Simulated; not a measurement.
**Stack of Ta2NOS MXene under W2COF MXene, upper layer turned by 180° in a perpendicular field**

Aim: how the stack of Ta2NOS MXene under W2COF MXene, upper layer turned by 180° screens a field along its normal, and what the field does to its bands. A positive field points along +c.

Method: plane-wave DFT, PBE-D3(BJ), built-in PAW.

This is a report of a sequence of runs, with most program output left out.

## Step 1: The starting structure

The cell holds 10 atoms: 1 S, 2 Ta, 1 N, 2 O, 1 F, 2 W and 1 C. Its edges and angles: a = 3.140 Å, b = 3.140 Å, c = 56.634 Å, α = 90.0°, β = 90.0°, γ = 120.0°. Regions: layer 1: Ta2NOS MXene, 5 atoms (1 S, 2 Ta, 1 N and 1 O); layer 2: W2COF MXene, 5 atoms (1 F, 2 W, 1 C and 1 O). Vacuum lies along c.

## Step 2: Relaxation

The starting cell is a guess, so the in-plane lattice and the atoms are relaxed first, with the slab cut off from its images along the normal.

Input file input.yaml:

```yaml
crystal:
  lattice:
    - [3.139994, 0.0, 0.0]
    - [-1.569997, 2.7193145717, 0.0]
    - [0.0, 0.0, 56.6339191929]
  atoms:
    - { symbol: S, position: [0.3333333333, 0.6666666667, 0.3866940574] }
    - { symbol: Ta, position: [0.6666666667, 0.3333333333, 0.4189603804], spin: 1.0 }
    - { symbol: "N", position: [0.0, 0.0, 0.440938609] }
    - { symbol: Ta, position: [0.3333333333, 0.6666666667, 0.4629168376], spin: 1.0 }
    - { symbol: O, position: [0.6666666667, 0.3333333333, 0.4843903853] }
    - { symbol: F, position: [0.0, 0.0, 0.5338307214] }
    - { symbol: W, position: [0.6666666667, 0.3333333333, 0.5501741909], spin: 1.0 }
    - { symbol: C, position: [0.3333333333, 0.6666666667, 0.5719491758] }
    - { symbol: W, position: [0.0, 0.0, 0.5937241605], spin: 1.0 }
    - { symbol: O, position: [0.6666666667, 0.3333333333, 0.6133059426] }
  periodic: [true, true, false]
magnetization:
  spin_polarized: true
kpoints:
  mp_grid: { grid: [12, 12, 1] }
hamiltonian:
  xc: pbe
  dispersion: d3bj
scf:
  occupations: { method: fermi_dirac, width: 0.05 }
  convergence: { dr2_threshold: 1.0e-09 }
relax:
  f_tol: 0.004
  max_steps: 90
  cell: {}
output:
  write_potential: true
  write_density: true
  volumetric_format: npy
```

The run is started by

```sh
dft run input.yaml --threads 4 --pin off --max-ram 12288MiB --backend cpu --events-out ev --progress --plain --runs-dir out
```

Wall time 5.7 min (4 threads of Intel Xeon Platinum 8488C (Sapphire Rapids), shared host); peak memory 1.7 GiB; 22 min of CPU time.

Relaxation path:

```
step  energy less that of the first step (eV)  largest force component (eV/Å)  volume (Å³)
   1                                   0.0000                          7.6751       483.58
   2                                  -2.2002                          4.9928       482.13
   3                                  -2.5095                          3.8846       485.79
   4                                  -2.7823                          0.8387       500.58
   5                                  -2.8469                          0.3378       492.28
   6                                  -2.8551                          0.0698       493.02
   7                                  -2.8556                          0.0221       492.92
   8                                  -2.8556                          0.0057       492.96
   9                                  -2.8556                          0.0026       492.96
 10*                                  -2.8632                          0.0028       492.96
  11                                  -2.8630                          0.0055       493.32
  12                                  -2.8630                          0.0015       493.24
 13*                                  -2.8633                          0.0015       493.24
```

Relaxation steps marked * repeat the geometry before them on a plane-wave basis chosen anew for their cell, so energy and pressure can jump there.

The run keeps the 6 symmetry operations that it works with, so distortions that break them were not tested.

```
cell as run  before  after  change
      a (Å)   3.140  3.171  +1.0 %
      b (Å)   3.140  3.171  +1.0 %
```

The atoms that moved most (Å, along periodic axes as changes of fractional coordinates times the final cell, across vacuum about the mean position):

```
atom     dx     dy      dz  length
  S1  0.000  0.000   0.522   0.522
  F6  0.000  0.000  -0.470   0.470
 O10  0.000  0.000  -0.364   0.364
  W9  0.000  0.000  -0.325   0.325
 Ta2  0.000  0.000   0.325   0.325
  N3  0.000  0.000   0.324   0.324
  C8  0.000  0.000  -0.295   0.295
 Ta4  0.000  0.000   0.195   0.195
```

Numbers from this step:

```yaml
energy_at_zero_smearing: -44120.8063 eV
```

The lattice constant a goes from 3.140 to 3.171 Å.

## Step 3: Single point, field 0, start network

A sawtooth potential applies the field, turning back in the middle of the vacuum. With the dipole correction the typed value is the field outside the slab. The induced dipole is small, so the SCF threshold is tight.

The cell differs from the one that the last finished run ended in (c 56.634 → 29.948 Å).

Input file input.yaml:

```yaml
crystal:
  lattice:
    - [3.17121776, 0.0, 0.0]
    - [-1.58560888, 2.7463551411, 0.0]
    - [0.0, 0.0, 29.9479776255]
  atoms:
    - { symbol: S, position: [0.3333333333, 0.6666666667, 0.3005211274] }
    - { symbol: Ta, position: [0.6666666667, 0.3333333333, 0.3549616845] }
    - { symbol: "N", position: [0.0, 0.0, 0.3964899237] }
    - { symbol: Ta, position: [0.3333333333, 0.6666666667, 0.4337627973] }
    - { symbol: O, position: [0.6666666667, 0.3333333333, 0.468892088] }
    - { symbol: F, position: [0.0, 0.0, 0.5456532369] }
    - { symbol: W, position: [0.6666666667, 0.3333333333, 0.5941452849] }
    - { symbol: C, position: [0.3333333333, 0.6666666667, 0.6235787544] }
    - { symbol: W, position: [0.0, 0.0, 0.6637367622] }
    - { symbol: O, position: [0.6666666667, 0.3333333333, 0.6994788726] }
kpoints:
  mp_grid: { grid: [18, 18, 1] }
  band_path:
    path: [[0, 0, 0], [0.5, 0, 0], [0.33333333, 0.33333333, 0], [0, 0, 0]]
    npoints: 16
hamiltonian:
  xc: pbe
  dispersion: d3bj
scf:
  occupations: { method: fermi_dirac, width: 0.02585 }
  convergence: { dr2_threshold: 1.0e-10 }
efield:
  axis: 3
  dipole_correction: true
  ramp_position: 0.97
  ramp_width: 0.06
  amplitude: 0
output:
  dos: { projected: true, e_range: [-6, 5] }
  bader: true
  write_potential: true
  write_density: true
  volumetric_format: npy
  elf: true
```

Run time: 45 s. Hardware: 4 threads; peak memory 1.1 GiB; 2.9 min of CPU time.

Numbers from this step:

```yaml
energy_at_zero_smearing: -44120.8021 eV
work_function_upper_face: 5.478 eV
work_function_lower_face: 5.050 eV
dipole_along_the_normal: -0.02059 e·Å
step_between_the_vacuum_levels: 0.4278 eV
```

Running mean over a fixed 2.6 Å (it still follows the layers) of the planar mean; the ramp of the sawtooth is left out. The electron's electrostatic potential energy less the Fermi level by z:

```
z (Å)  electron's electrostatic potential energy less the Fermi level (eV)
  3.5                                                                 5.05
  4.0                                                                 5.05
  4.5                                                                 5.05
  5.0                                                                 5.05
  5.5                                                                 5.04
  6.0                                                                 5.02
  6.5                                                                 4.91
  7.0                                                                 4.33
  7.5                                                                 2.45
  8.0                                                              -0.0725
  8.5                                                                -2.41
  9.0                                                                -5.40
  9.5                                                                -9.44
 10.0                                                                -11.6
 10.5                                                                -12.1
 11.0                                                                -12.9
 11.5                                                                -14.2
 12.0                                                                -14.5
 12.5                                                                -14.1
 13.0                                                                -13.5
 13.5                                                                -11.3
 14.0                                                                -7.85
 14.5                                                                -3.56
 15.0                                                                -1.06
 15.5                                                               -0.264
 16.0                                                                -1.52
 16.5                                                                -5.49
 17.0                                                                -9.79
 17.5                                                                -12.6
 18.0                                                                -13.9
 18.5                                                                -15.8
 19.0                                                                -16.2
 19.5                                                                -15.0
 20.0                                                                -13.0
 20.5                                                                -10.3
 21.0                                                                -6.49
 21.5                                                                -1.93
 22.0                                                                 1.74
 22.5                                                                 4.26
 23.0                                                                 5.30
 23.5                                                                 5.45
 24.0                                                                 5.47
 24.5                                                                 5.48
 25.0                                                                 5.48
 25.5                                                                 5.48
 26.0                                                                 5.48
 26.5                                                                 5.48
```

The density of states has structure finer than the step of the table below, so its rows give means over 0.2 eV, whole bins alone (the curve runs from -6 to 1.47 eV). Peaks (eV: height): -5.64: 12.4, -5.53: 14.4, -5.15: 13.6, -4.84: 14.5, -4.51: 10.9, -2.55: 12.9, 1.31: 18.0.

Density of states against energy, zero at the Fermi level; means over each step:

```
energy (eV)  density of states (states/eV a cell)
       -5.8                                  2.99
       -5.6                                  10.2
       -5.4                                  6.34
       -5.2                                  9.13
       -5.0                                  9.50
       -4.8                                  7.65
       -4.6                                  6.34
       -4.4                                  5.46
       -4.2                                  2.65
       -4.0                                  2.73
       -3.8                                  3.80
       -3.6                                  3.83
       -3.4                                  1.79
       -3.2                                  1.55
       -3.0                                  1.65
       -2.8                                  1.94
       -2.6                                  6.42
       -2.4                                  5.25
       -2.2                                  4.16
       -2.0                                  3.49
       -1.8                                  2.66
       -1.6                                  2.36
       -1.4                                  2.68
       -1.2                                  2.76
       -1.0                                  1.88
       -0.8                                  2.08
       -0.6                                  4.48
       -0.4                                  2.70
       -0.2                                  2.74
        0.0                                  2.56
        0.2                                  2.79
        0.4                                  3.90
        0.6                                  1.66
        0.8                                  1.97
        1.0                                  4.38
        1.2                                  7.99
```

Projected DOS per atom over height of the atomic layer and energy from the Fermi level. Layers: S Ta N Ta O F W C W O from below.

Ten even steps from '0' (0.00 states/eV) to '9' (3.52 states/eV), each cell a mean:
```
0315008080
0203001010
0101000000
0101002010
0101002010
0101002010
0001002010
0101001000
0101001010
1100001010
2100002010
2100003033
3100000000
2000000000
4100100000
3100100001
2000000001
1100211204
2110501115
1111900113
4201321311
0000120111
```
Columns: height of the atomic layer (Å) from 9 to 20.9 (not evenly spaced); rows upwards: energy from the Fermi level (eV) from -5.96 to 1.42.

Electronic bands along the path, in eV, zero at the Fermi level:

```
  point  band 41  band 42  band 43  band 44  band 45  band 46  band 47  band 48
      Γ    -1.65    -1.65    -1.13    -1.13    -0.71    -0.52     0.82     0.96
halfway    -2.30    -2.10    -1.41    -0.68     0.35     0.50     1.16     1.25
      M    -2.53    -2.41     0.20     0.52     0.88     1.08     1.62     1.74
halfway    -2.34    -1.49    -0.57    -0.08     0.95     1.26     1.31     1.65
      K    -1.48    -1.37    -0.93    -0.43     0.27     0.57     1.03     2.20
halfway    -2.22    -2.02    -1.09    -0.83    -0.07     1.33     1.45     1.47
      Γ    -1.65    -1.65    -1.13    -1.13    -0.71    -0.52     0.82     0.96
```

Electrostatic potential energy in the ca plane at fractional y = 0.333, with atoms of Ta and O and W within 0.2 Å of it. With pseudopotentials it is smooth inside the atoms' cores, unlike the true potential.

Ten even steps from '0' (-56 eV) to '9' (10 eV), each cell a mean:
```
99999999999999999875446888888889999998643478
99999999999999999852003788887336999997400047
99999999999999999840002689995114999987200037
99999999999999999862004788887436999997410148
99999999999999999876556888878889999998754578
99999999999999988888888887667899999999888888
99999999999999987888888887656899999999988888
99999999999999988888778887767899999999887888
```
Columns run along c (16.0 Å, from fractional 0.11 to 0.64 of the cell; values clipped at the 3rd and 97th percentile), rows up along a (3.2 Å). Atoms in or near the plane, at fractional coordinates: Ta at (0.35, 0.67), O at (0.47, 0.67), W at (0.59, 0.67).

Valence density in the ca plane at fractional y = 0.333, with atoms of Ta and O and W within 0.2 Å of it. It is the smooth field of the valence electrons, not physical close to the nuclei.

Values in e/Å³, 5 rows by 16 columns, each cell a mean:
```
0.4 2.3 1.1 0.3 0.8 1.3 0.1 0.1 2.0 1.7 0.3 1.0 1.1 0.0 0.0 0.0
0.4 3.8 2.2 0.2 2.1 4.1 0.1 0.2 3.8 3.2 0.3 2.5 3.6 0.1 0.0 0.0
0.4 2.3 1.1 0.3 0.9 1.4 0.1 0.1 2.1 1.7 0.3 1.0 1.2 0.0 0.0 0.0
0.5 0.3 0.4 0.6 0.5 0.1 0.1 0.2 0.3 0.6 0.6 0.5 0.1 0.0 0.0 0.0
0.5 0.3 0.4 0.6 0.5 0.1 0.1 0.3 0.3 0.5 0.6 0.5 0.1 0.0 0.0 0.0
```
Columns run along c (16.0 Å, from fractional 0.30 to 0.84 of the cell), rows up along a (3.2 Å). Atoms in or near the plane, at fractional coordinates: Ta at (0.35, 0.67), O at (0.47, 0.67), W at (0.59, 0.67), O at (0.70, 0.67).

ELF in the ca plane at fractional y = 0.333, with atoms of Ta and O and W within 0.2 Å of it. It is the smooth field of the valence electrons, not physical close to the nuclei.

Ten even steps from '0' (0.00) to '9' (0.83), each cell a mean:
```
00000000000012456534663232114898400111256434
00000000000000112248677222148889820002676753
00000000000000011167148322258659930003851663
00000000000000123247776222148999820001687743
00000000000013567533552232114787400111145435
00000000000246899863223553232222001453113465
00000000000258999874235653242100003564123565
00000000000136889852223553221232001443112455
```
Columns run along c (16.0 Å, from fractional 0.11 to 0.64 of the cell), rows up along a (3.2 Å). Atoms in or near the plane, at fractional coordinates: Ta at (0.35, 0.67), O at (0.47, 0.67), W at (0.59, 0.67).

The work function of the upper face is 5.48 eV.

## Step 4: Atoms held, field 0.05 V/Å

input.yaml, as its differences from that of step 3:

```diff
@@ -32,6 +32,4 @@
   ramp_width: 0.06
-  amplitude: 0
+  amplitude: 0.05
 output:
-  dos: { projected: true, e_range: [-6, 5] }
-  bader: true
   write_potential: true
@@ -39,2 +37 @@
   volumetric_format: npy
-  elf: true
```

Elapsed: 22 s, on 4 threads; peak memory 1.1 GiB; 86 s of CPU time.

The dipole is 0.0115 e·Å, 0.0321 e·Å from its value without field.

## Step 5: Single point, field -0.05 V/Å

input.yaml, as its differences from that of step 4:

```diff
@@ -32,3 +32,3 @@
   ramp_width: 0.06
-  amplitude: 0.05
+  amplitude: -0.05
 output:
```

It took 22 s on 4 threads; peak memory 1.1 GiB; 86 s of CPU time.

The dipole is -0.0527 e·Å, -0.0321 e·Å from its value without field.

## Step 6: Single point, field 0.1 V/Å

input.yaml, as its differences from that of step 5:

```diff
@@ -30,5 +30,5 @@
   dipole_correction: true
-  ramp_position: 0.97
-  ramp_width: 0.06
-  amplitude: -0.05
+  ramp_position: 0.9452
+  ramp_width: 0.0965
+  amplitude: 0.1
 output:
```

Wall time 22 s (4 threads); peak memory 1.1 GiB.

The dipole is 0.0436 e·Å, 0.0642 e·Å from its value without field.

## Step 7: Single point, field 0.2 V/Å

input.yaml, as its differences from that of step 6:

```diff
@@ -32,3 +32,3 @@
   ramp_width: 0.0965
-  amplitude: 0.1
+  amplitude: 0.2
 output:
```

It took 22 s on 4 threads; peak memory 1.1 GiB.

The dipole is 0.108 e·Å, 0.128 e·Å from its value without field.

## Step 8: Atoms held, field 0.3 V/Å

input.yaml, as its differences from that of step 7:

```diff
@@ -30,6 +30,8 @@
   dipole_correction: true
-  ramp_position: 0.9452
-  ramp_width: 0.0965
-  amplitude: 0.2
+  ramp_position: 0.9428
+  ramp_width: 0.1013
+  amplitude: 0.3
 output:
+  dos: { projected: true, e_range: [-6, 5] }
+  bader: true
   write_potential: true
@@ -37 +39,2 @@
   volumetric_format: npy
+  elf: true
```

Wall time 47 s (4 threads); peak memory 1.1 GiB; 3.1 min of CPU time.

The dipole is 0.172 e·Å, 0.193 e·Å from its value without field.

(Part 1 of 2 ends here.)

[Logs are printed without paths, hosts, clocks, repeated set-up lines and the standing remarks that a program may print on its own settings, such as how far it seeks lower states.]

[Hosts, paths, dates, database ids (printed as entryN), source tags and the programs' standing remarks are cut or masked in the printed files.]

[Maps of the electrostatic potential energy from the program leave out the sawtooth potential of an applied field or a dipole correction, so their vacuum need not be flat; planar profiles and work functions include it.]
